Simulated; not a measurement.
# Dielectric response of CsPbCl3 (001), CsCl faces films, part 4 of 5

Wanted: ε of perovskite CsPbCl3 (001), CsCl faces by finite fields on slabs, and the band edges against the vacuum where run.

Plane-wave DFT, PBE, built-in PAW (the session's first sound run).

So far, gap on the k-mesh (eV): step 2 (relaxing the slab, 12 atoms, units 2) 2.41; step 10 (atoms held, 17 atoms, units 3, field 0.05 V/Å) 2.28; step 11 (atoms held, 17 atoms, units 3, field -0.05 V/Å) 2.28; step 13 (relaxation, 27 atoms, units 5) 2.23; step 14 (atoms held, 27 atoms, units 5, field 0.05 V/Å) 2.11.

### Step 15. Single point, 27 atoms, units 5, field -0.05 V/Å

The input, input.yaml:

```yaml
crystal:
  lattice:
    - [5.61, 0.0, 0.0]
    - [0.0, 5.61, 0.0]
    - [0.0, 0.0, 46.05]
  atoms:
    - { symbol: Cs, position: [0.0, 0.0, 0.196312803] }
    - { symbol: Cl, position: [0.5, 0.5, 0.1856664438] }
    - { symbol: Pb, position: [0.5, 0.5, 0.246359388] }
    - { symbol: Cl, position: [0.0, 0.5, 0.2477379721] }
    - { symbol: Cl, position: [0.5, 0.0, 0.2477379721] }
    - { symbol: Cs, position: [0.0, 0.0, 0.3150056422] }
    - { symbol: Cl, position: [0.5, 0.5, 0.3117767644] }
    - { symbol: Pb, position: [0.5, 0.5, 0.3738291332] }
    - { symbol: Cl, position: [0.0, 0.5, 0.3738292381] }
    - { symbol: Cl, position: [0.5, 0.0, 0.3738292381] }
    - { symbol: Cs, position: [0.0, 0.0, 0.4379689464] }
    - { symbol: Cl, position: [0.5, 0.5, 0.43727911] }
    - { symbol: Pb, position: [0.5, 0.5, 0.4999999984] }
    - { symbol: Cl, position: [0.0, 0.5, 0.5000000034] }
    - { symbol: Cl, position: [0.5, 0.0, 0.5000000034] }
    - { symbol: Cs, position: [0.0, 0.0, 0.5620310456] }
    - { symbol: Cl, position: [0.5, 0.5, 0.5627208906] }
    - { symbol: Pb, position: [0.5, 0.5, 0.6261708664] }
    - { symbol: Cl, position: [0.0, 0.5, 0.6261707663] }
    - { symbol: Cl, position: [0.5, 0.0, 0.6261707663] }
    - { symbol: Cs, position: [0.0, 0.0, 0.6849943531] }
    - { symbol: Cl, position: [0.5, 0.5, 0.6882232361] }
    - { symbol: Pb, position: [0.5, 0.5, 0.7536406093] }
    - { symbol: Cl, position: [0.0, 0.5, 0.7522620311] }
    - { symbol: Cl, position: [0.5, 0.0, 0.7522620311] }
    - { symbol: Cs, position: [0.0, 0.0, 0.8036871926] }
    - { symbol: Cl, position: [0.5, 0.5, 0.8143335552] }
kpoints:
  mp_grid: { grid: [6, 6, 1] }
hamiltonian:
  xc: pbe
scf:
  occupations: { method: fixed }
  convergence: { dr2_threshold: 1.0e-10 }
efield:
  axis: 3
  dipole_correction: true
  ramp_position: 0.97
  ramp_width: 0.06
  amplitude: -0.05
output:
  write_potential: true
  write_density: true
  volumetric_format: npy
```

Launch:

```sh
$ dft run input.yaml --threads 4 --pin off --max-ram 12288MiB --backend cpu --events-out ev --progress --plain --runs-dir out
```

Numbers of over 12 decimals in the logs are rounded to 6 here.

The program printed:

```text
[...]
Crystal: 27 atoms, lattice volume = 1449.290 Å³
Basis set: ecut = 420 eV, 28381 PW (Γ)
Bands: 145, of which v1, the nominal top of the filled ones, is band 118 counted from 1 (117 counted from 0)
Symmetry: 8 space group operations
k-points: 10 of 36
[...]
k-point 0: bands = [... 114 lower, -0.7206, -0.7206, -0.7020, -0.4500, 4.0817, 4.3562, 4.5538, 4.6422, ... 23 higher]
  k-point 1: bands = [... 114 lower, -0.7390, -0.7297, -0.6267, -0.3801, 4.1547, 4.3281, 4.6531, 4.8030, ... 23 higher]
  k-point 2: bands = [... 114 lower, -0.7378, -0.5677, -0.3288, -0.0777, 3.9748, 4.4300, 4.5747, 4.7108, ... 23 higher]
  k-point 9: bands = [... 114 lower, 0.5391, 0.6696, 0.8460, 1.0821, 3.1884, 3.1884, 3.3148, 3.3405, ... 23 higher]
[key lines of the parts left out:]
SCF converged after 12 iterations
Free energy (F): -110870.497539 eV
Fermi energy:    1.082089 eV
Dipole field:    D = -0.024585 V/Å  (p = -0.196911 e·Å, saw-weighted, corrected)
```

It took 99 s on 4 threads of Arm Neoverse V2, shared host; peak memory 4.9 GiB.

The dipole is -0.197 e·Å, and the gap on the mesh 2.106 eV.

### Step 16. Response with the atoms held, 27 atoms, units 5

This step: plane-wave DFT, PBE, built-in PAW; response to a field along the normal, atoms held.

Local field over the applied field, running mean. From the potentials at -0.05 and 0.05 V/Å; running mean over 5.61 Å, taken twice. The local field over applied field by z:

```
z (Å)  local field over applied field
    4                          -0.255
    5                           0.347
    6                           0.664
    7                           0.688
    8                           0.571
    9                           0.467
   10                           0.386
   11                           0.327
   12                           0.295
   13                           0.284
   14                           0.279
   15                           0.277
   16                           0.274
   17                           0.272
   18                           0.270
   19                           0.269
   20                           0.268
   21                           0.268
   22                           0.268
   23                           0.267
   24                           0.268
   25                           0.268
   26                           0.268
   27                           0.269
   28                           0.270
   29                           0.271
   30                           0.274
   31                           0.277
   32                           0.279
   33                           0.284
   34                           0.295
   35                           0.325
   36                           0.383
   37                           0.462
   38                           0.565
   39                           0.683
   40                           0.673
   41                           0.370
```

The induced dipole is that of a conductor 22.64 Å thick.

### Step 17. Field on, atoms free, 27 atoms, units 5, field 0.03 V/Å

This step: plane-wave DFT, PBE, built-in PAW.

The same pair of relaxations in the field for this thickness.

input.yaml, as its differences from that of step 15:

```diff
@@ -45,3 +45,6 @@
   ramp_width: 0.06
-  amplitude: -0.05
+  amplitude: 0.03
+relax:
+  f_tol: 0.0006
+  max_steps: 70
 output:
```

The program printed:

```text
[...]
Crystal: 27 atoms, lattice volume = 1449.290 Å³
Basis set: ecut = 420 eV, 28381 PW (Γ), exchange–correlation on 80×80×640 points (8 copies of the dense FFT grid, shifted against one another)
Bands: 145, of which v1, the nominal top of the filled ones, is band 118 counted from 1 (117 counted from 0)
Symmetry: 8 space group operations
k-points: 10 of 36
[...]
- { symbol: Pb, position: [0.500000, 0.500000, 0.626184] }
[...]
- { symbol: Cs, position: [0, 0.0, 0.685181] }
    - { symbol: Cl, position: [0.500000, 0.500000, 0.688181] }
    - { symbol: Pb, position: [0.500000, 0.500000, 0.753672] }
    - { symbol: Cl, position: [0, 0.500000, 0.752217] }
    - { symbol: Cl, position: [0.500000, 0.0, 0.752217] }
    - { symbol: Cs, position: [0, 0.0, 0.803849] }
    - { symbol: Cl, position: [0.500000, 0.500000, 0.814289] }
[key lines of the parts left out:]
SCF converged after 6 iterations
Free energy (F): -110870.494438 eV
Fermi energy:    1.045690 eV
Dipole field:    D = 0.020048 V/Å  (p = 0.160571 e·Å, saw-weighted, corrected)
```

Run time: 5.7 min. Hardware: 4 threads; peak memory 4.4 GiB.

The steps of the relaxation:

```
step  energy less that of the first step (eV)  largest force component (eV/Å)
   1                                   0.0000                          0.0299
   2                                  -0.0005                          0.0104
   3                                  -0.0006                          0.0016
   4                                  -0.0006                          0.0021
   5                                  -0.0006                          0.0026
   6                                  -0.0006                          0.0014
   7                                  -0.0006                          0.0002
```

Forces are held to the 8 operations that the run works with; a distortion that breaks them can't arise in this run.

The atoms that moved most (Å):

```
atom     dx     dy      dz  length
Cs16  0.000  0.000   0.010   0.010
Cs11  0.000  0.000   0.010   0.010
Cs21  0.000  0.000   0.009   0.009
 Cs6  0.000  0.000   0.008   0.008
 Cs1  0.000  0.000   0.008   0.008
Cs26  0.000  0.000   0.007   0.007
Cl15  0.000  0.000  -0.007   0.007
Cl14  0.000  0.000  -0.007   0.007
```

The relaxed structure:

```cif
data_structure
_symmetry_space_group_name_H-M 'P 1'
_symmetry_Int_Tables_number 1
_cell_length_a 5.6100
_cell_length_b 5.6100
_cell_length_c 46.0500
_cell_angle_alpha 90.000
_cell_angle_beta 90.000
_cell_angle_gamma 90.000
_cell_volume 1449.29
loop_
_atom_site_label
_atom_site_type_symbol
_atom_site_fract_x
_atom_site_fract_y
_atom_site_fract_z
_atom_site_occupancy
Cs1 Cs 0.00000 0.00000 0.19648 1
Cl2 Cl 0.50000 0.50000 0.18562 1
Pb3 Pb 0.50000 0.50000 0.24639 1
Cl4 Cl 0.00000 0.50000 0.24770 1
Cl5 Cl 0.50000 0.00000 0.24770 1
Cs6 Cs 0.00000 0.00000 0.31519 1
Cl7 Cl 0.50000 0.50000 0.31173 1
Pb8 Pb 0.50000 0.50000 0.37384 1
Cl9 Cl 0.00000 0.50000 0.37369 1
Cl10 Cl 0.50000 0.00000 0.37369 1
Cs11 Cs 0.00000 0.00000 0.43819 1
Cl12 Cl 0.50000 0.50000 0.43724 1
Pb13 Pb 0.50000 0.50000 0.50000 1
Cl14 Cl 0.00000 0.50000 0.49984 1
Cl15 Cl 0.50000 0.00000 0.49984 1
Cs16 Cs 0.00000 0.00000 0.56226 1
Cl17 Cl 0.50000 0.50000 0.56269 1
Pb18 Pb 0.50000 0.50000 0.62618 1
Cl19 Cl 0.00000 0.50000 0.62605 1
Cl20 Cl 0.50000 0.00000 0.62605 1
Cs21 Cs 0.00000 0.00000 0.68518 1
Cl22 Cl 0.50000 0.50000 0.68818 1
Pb23 Pb 0.50000 0.50000 0.75367 1
Cl24 Cl 0.00000 0.50000 0.75222 1
Cl25 Cl 0.50000 0.00000 0.75222 1
Cs26 Cs 0.00000 0.00000 0.80385 1
Cl27 Cl 0.50000 0.50000 0.81429 1
```

The relaxation took 7 steps and lowered the energy by 6.4e-4 eV; the largest force on the free atoms ends at 2.3e-4 eV/Å.

The dipole is 0.161 e·Å, and the gap on the mesh 2.227 eV.

### Step 18. Relaxing in the field, 27 atoms, units 5, field -0.03 V/Å

The opposite sign, again from the field-free geometry; the difference of the two cancels what relaxes without a field.

input.yaml, as its differences from that of step 17:

```diff
@@ -45,3 +45,3 @@
   ramp_width: 0.06
-  amplitude: 0.03
+  amplitude: -0.03
 relax:
```

The program printed:

```text
[...]
Crystal: 27 atoms, lattice volume = 1449.290 Å³
Basis set: ecut = 420 eV, 28381 PW (Γ), exchange–correlation on 80×80×640 points (8 copies of the dense FFT grid, shifted against one another)
Bands: 145, of which v1, the nominal top of the filled ones, is band 118 counted from 1 (117 counted from 0)
Symmetry: 8 space group operations
k-points: 10 of 36
[...]
- { symbol: Pb, position: [0.500000, 0.500000, 0.626162] }
[...]
- { symbol: Cs, position: [0, 0.0, 0.684811] }
    - { symbol: Cl, position: [0.500000, 0.500000, 0.688266] }
    - { symbol: Pb, position: [0.500000, 0.500000, 0.753607] }
    - { symbol: Cl, position: [0, 0.500000, 0.752300] }
    - { symbol: Cl, position: [0.500000, 0.0, 0.752300] }
    - { symbol: Cs, position: [0, 0.0, 0.803519] }
    - { symbol: Cl, position: [0.500000, 0.500000, 0.814376] }
[key lines of the parts left out:]
SCF converged after 6 iterations
Free energy (F): -110870.494438 eV
Fermi energy:    1.045689 eV
Dipole field:    D = -0.020048 V/Å  (p = -0.160569 e·Å, saw-weighted, corrected)
```

It took 5.3 min on 4 threads; peak memory 4.4 GiB; 21 min of CPU time.

Relaxation path:

(Unchanged from step 17.)

The run keeps the 8 symmetry operations that it works with, so distortions that break them were not tested.

The atoms that moved most (Å):

```
atom     dx     dy      dz  length
Cs11  0.000  0.000  -0.010   0.010
Cs16  0.000  0.000  -0.010   0.010
 Cs6  0.000  0.000  -0.009   0.009
Cs21  0.000  0.000  -0.008   0.008
Cs26  0.000  0.000  -0.008   0.008
 Cs1  0.000  0.000  -0.007   0.007
Cl15  0.000  0.000   0.007   0.007
Cl14  0.000  0.000   0.007   0.007
```

Final coordinates:

```cif
data_structure
_symmetry_space_group_name_H-M 'P 1'
_symmetry_Int_Tables_number 1
_cell_length_a 5.6100
_cell_length_b 5.6100
_cell_length_c 46.0500
_cell_angle_alpha 90.000
_cell_angle_beta 90.000
_cell_angle_gamma 90.000
_cell_volume 1449.29
loop_
_atom_site_label
_atom_site_type_symbol
_atom_site_fract_x
_atom_site_fract_y
_atom_site_fract_z
_atom_site_occupancy
Cs1 Cs 0.00000 0.00000 0.19615 1
Cl2 Cl 0.50000 0.50000 0.18571 1
Pb3 Pb 0.50000 0.50000 0.24633 1
Cl4 Cl 0.00000 0.50000 0.24778 1
Cl5 Cl 0.50000 0.00000 0.24778 1
Cs6 Cs 0.00000 0.00000 0.31482 1
Cl7 Cl 0.50000 0.50000 0.31182 1
Pb8 Pb 0.50000 0.50000 0.37382 1
Cl9 Cl 0.00000 0.50000 0.37395 1
Cl10 Cl 0.50000 0.00000 0.37395 1
Cs11 Cs 0.00000 0.00000 0.43774 1
Cl12 Cl 0.50000 0.50000 0.43731 1
Pb13 Pb 0.50000 0.50000 0.50000 1
Cl14 Cl 0.00000 0.50000 0.50016 1
Cl15 Cl 0.50000 0.00000 0.50016 1
Cs16 Cs 0.00000 0.00000 0.56181 1
Cl17 Cl 0.50000 0.50000 0.56276 1
Pb18 Pb 0.50000 0.50000 0.62616 1
Cl19 Cl 0.00000 0.50000 0.62631 1
Cl20 Cl 0.50000 0.00000 0.62631 1
Cs21 Cs 0.00000 0.00000 0.68481 1
Cl22 Cl 0.50000 0.50000 0.68827 1
Pb23 Pb 0.50000 0.50000 0.75361 1
Cl24 Cl 0.00000 0.50000 0.75230 1
Cl25 Cl 0.50000 0.00000 0.75230 1
Cs26 Cs 0.00000 0.00000 0.80352 1
Cl27 Cl 0.50000 0.50000 0.81438 1
```

The relaxation took 7 steps and lowered the energy by 6.4e-4 eV; the largest force on the free atoms ends at 2.3e-4 eV/Å.

The dipole is -0.161 e·Å, and the gap on the mesh 2.227 eV.

### Step 19. Response with the atoms relaxed, 27 atoms, units 5

This step: plane-wave DFT, PBE, built-in PAW; response to a field along the normal, atoms relaxed.

This step gave:

```
equivalent conductor thickness p/(ε₀AE) : 30.77 Å
inner field over outer field            : -0.001693
```

Local field over the applied field, running mean. From the potentials at -0.03 and 0.03 V/Å; running mean over 5.61 Å, taken twice. The local field over applied field by z:

```
z (Å)  local field over applied field
    4                           0.162
    5                           0.485
    6                           0.618
    7                           0.565
    8                           0.413
    9                           0.251
   10                           0.155
   11                          0.0895
   12                          0.0370
   13                          0.0434
   14                          0.0334
   15                          0.0340
   16                          0.0237
   17                          0.0417
   18                        -0.00339
   19                        -0.00365
   20                         -0.0113
   21                        -0.00642
   22                        -0.00649
   23                          0.0222
   24                        -0.00614
   25                        -0.00595
   26                         -0.0113
   27                        -0.00441
   28                        -0.00343
   29                          0.0407
   30                          0.0236
   31                          0.0338
   32                          0.0338
   33                          0.0427
   34                          0.0373
   35                          0.0855
   36                           0.152
   37                           0.244
   38                           0.405
   39                           0.558
   40                           0.621
   41                           0.496
```

The induced dipole is that of a conductor 30.77 Å thick.

### Step 20. Electronic ε from the series

This step: plane-wave DFT, PBE, built-in PAW; permittivity from the thickness series, atoms held.

Each added layer adds t(1 − 1/ε) to the dipole term, so the slope against thickness gives ε without a choice of where the film ends.

Numbers from this step:

```
slope                : 0.7306
intercept of the fit : 1.487 Å
ε of the interior    : 3.712
```

The equivalent conductor thickness by distance between the outer atoms:

```
distance between the outer atoms (Å)  equivalent conductor thickness (Å)
                               11.58                                9.96
                               17.38                                14.2
                               28.95                                22.6
```

By hand, from the thinnest and the thickest film: slope = (22.643 − 9.957) / (28.950 − 11.580) = 0.730, so ε = 1/(1 − 0.730) = 3.71.

### Step 21. Static ε from the series

This step: plane-wave DFT, PBE, built-in PAW; permittivity from the thickness series, atoms relaxed.

The same fit for the relaxed films. The nearer its slope lies to 1, the more ε hangs on small errors.

This step gave:

```
slope                : 0.9763
intercept of the fit : 2.509 Å
ε of the interior    : 42.26
```

The equivalent conductor thickness by distance between the outer atoms:

```
distance between the outer atoms (Å)  equivalent conductor thickness (Å)
                               11.58                                13.8
                               28.95                                30.8
```

By hand, from the thinnest and the thickest film: slope = (30.774 − 13.816) / (28.950 − 11.582) = 0.976, so ε = 1/(1 − 0.976) = 42.4. One nm of such a film has the capacitance of 3.9/42.4 = 0.092 nm of SiO₂ (its equivalent oxide thickness).

### Step 22. The bulk crystal

This step: plane-wave DFT, PBE, built-in PAW.

System of this step: perovskite CsPbCl3. Symmetry: Pm-3m, No. 221, cubic system. The conventional cell has a = 5.610 Å, b = 5.610 Å, c = 5.610 Å, α = 90.00°, β = 90.00°, γ = 90.00°. Nearest to Cs lie 12 Cl at 3.97 Å. Pb has 6 Cl at 2.81 Å nearest. Nearest to Cl lie 2 Pb at 2.81 Å and 4 Cs at 3.97 Å. Farther neighbours and most contacts between anions are not listed.

Band edges are better read in the bulk than in a thin slab, where confinement and surface states shift them. The bulk run gives them against its mean potential.

The input, input.yaml:

```yaml
crystal:
  lattice:
    - [5.61, 0.0, 0.0]
    - [0.0, 5.61, 0.0]
    - [0.0, 0.0, 5.61]
  atoms:
    - { symbol: Cs, position: [0.0, 0.0, 0.0] }
    - { symbol: Pb, position: [0.5, 0.5, 0.5] }
    - { symbol: Cl, position: [0.5, 0.5, 0.0] }
    - { symbol: Cl, position: [0.0, 0.5, 0.5] }
    - { symbol: Cl, position: [0.5, 0.0, 0.5] }
kpoints:
  mp_grid: { grid: [6, 6, 6] }
  band_path: { path: [VBM, CBM], npoints: 1 }
hamiltonian:
  xc: pbe
scf:
  occupations: { method: fixed }
  convergence: { dr2_threshold: 1.0e-09 }
output:
  eigenvalues: true
checkpoint:
  write: bulk.run
  compress: false
  write_wavefunctions: false
```

The program printed:

```text
[...]
Crystal: 5 atoms, lattice volume = 176.558 Å³
Basis set: ecut = 420 eV, 3407 PW (Γ)
Bands: 27, of which v1, the nominal top of the filled ones, is band 22 counted from 1 (21 counted from 0)
Symmetry: 48 space group operations
[...]
k-points: 20 of 216
[...]
SCF iter   1: F=—  HF=-20823.282275 eV  |F-HF|=—  |Δ(HF+E_count)|=         —  Δρ=4.37e-4  dr2=2.38e-4  ethr=1.77e-3  ⟨swp⟩=4.9  Hψ=2240  notcnv=0  defer=48
[...]
SCF iter   7: F=-20823.281248 eV  HF=-20823.281248 eV  |F-HF|=2.55e-11  |Δ(HF+E_count)|=   3.63e-9  Δρ=2.77e-7  dr2=1.36e-10  ethr=2.27e-12  ⟨swp⟩=10.8  Hψ=2585  notcnv=0
SCF 1 converged in 7 iterations: F = -20823.281248 eV  dr2 = 1.36e-10
[...]
SCF converged after 7 iterations
Free energy (F): -20823.281248 eV
[...]
Internal energy: -20823.281248 eV  (E = F + TS)
E sigma→0 (E₀):  -20823.281248 eV
Fermi energy:    4.079678 eV
[...]
--- Band table (eV; the first three rows and the last of 20) ---
  k-point 0: bands = [... 18 lower, 1.4471, 1.5530, 1.5530, 1.5530, 7.4291, 8.3700, 8.3700, 9.2783, ... 1 higher]
  k-point 1: bands = [... 18 lower, 1.4227, 1.5259, 1.5259, 1.5635, 7.6858, 8.5549, 8.5624, 9.3581, ... 1 higher]
  k-point 2: bands = [... 18 lower, 1.3737, 1.4715, 1.4715, 1.9015, 7.8266, 8.5009, 9.0068, 9.1211, ... 1 higher]
  k-point 19: bands = [... 18 lower, 1.8720, 1.8720, 1.8720, 4.0797, 6.0222, 6.0222, 6.0222, 9.1862, ... 1 higher]
```

It took 2.9 s on 4 threads; peak memory 0.49 GiB.

This step gave:

* gap on the k-mesh: 1.943 eV
* gap along the path: 1.943 eV
* smallest direct gap along the path: 1.943 eV
* gap, the smaller of path and mesh: 1.943 eV

The gap is 1.94 eV.

### Step 23. Band edges against the vacuum, levels PBE

This step: plane-wave DFT, PBE, built-in PAW; band edges against the vacuum, bulk levels by PBE.

System of this step: CsPbCl3 (001), CsCl faces, 5 units. The cell holds 27 atoms: 6 Cs, 16 Cl and 5 Pb. Cell: a = 5.610 Å, b = 5.610 Å, c = 46.050 Å, α = 90.0°, β = 90.0°, γ = 90.0°. It derives from CsPbCl3 (perovskite CsPbCl3). Vacuum lies along c.

The averaged potential in the middle of the thickest slab ties the bulk's levels to the vacuum level.

The input, align.yaml:

```yaml
surface:
  bulk: { run: bulk.run }
  slab: { run: rel5.run, axis: 3 }
  face: plus
  period: 5.61
```

Launch:

```sh
$ dft align-bands align.yaml -- --threads 4 --pin off
```

The program printed:

```text
plus face
ionisation energy 4.083 eV
electron affinity 2.140 eV
  bulk: levels by pbe on the potential of pbe; from 20.22 to 25.83 Å its average varies by 0.4002 eV and climbs by +0.0000; the bulk's density to 3.10 % (its layers are strained against the bulk's: take a thicker slab or side, or run the bulk at their strain); the bulk's run parts from the cell's at basis.xc_grid
  vacuum: slopes by 0.0000 eV/Å; line-up 5.0614 eV
  the slab's own level stands -0.391 eV from the bulk's
  of the slab's run: its band edges are its mesh's, and a band can turn off it. A run with kpoints.band_path: { path: [VBM, CBM], npoints: 1 } finds the zone's; about 23.025 Å the layers repeat after 5.7840 Å and not after the period of 5.6100 Å: give that distance, and run the bulk at this side's strain, or take a thicker slab or side; the potential's macroscopic average varies by 0.4002 eV from 20.220 to 25.830 Å, more than 0.03 eV: the crystal is too thin there to have an interior, or the window reaches out of it, or the period is not the layers'
```

Run time: 0.06 s. Hardware: 4 threads.

This step gave:

- ionisation energy: 4.083 eV
- electron affinity: 2.140 eV
- slab level shift: -0.3914 eV

Check by hand: ionisation energy less affinity, 4.08 − (2.14) = 1.94 eV, is the bulk gap at this level.

The program warns that the averaged potential varies by 0.40 eV in the slab's middle, which these edges carry as an error.

[end of part 4 of 5]

[Logs are printed without paths, hosts, clocks, repeated set-up lines and the standing remarks that a program may print on its own settings, such as how far it seeks lower states.]

[Hosts, paths, dates, database ids (printed as entryN), source tags and the programs' standing remarks are cut or masked in the printed files.]

[Maps of the electrostatic potential energy from the program leave out the sawtooth potential of an applied field or a dipole correction, so their vacuum need not be flat; planar profiles and work functions include it.]
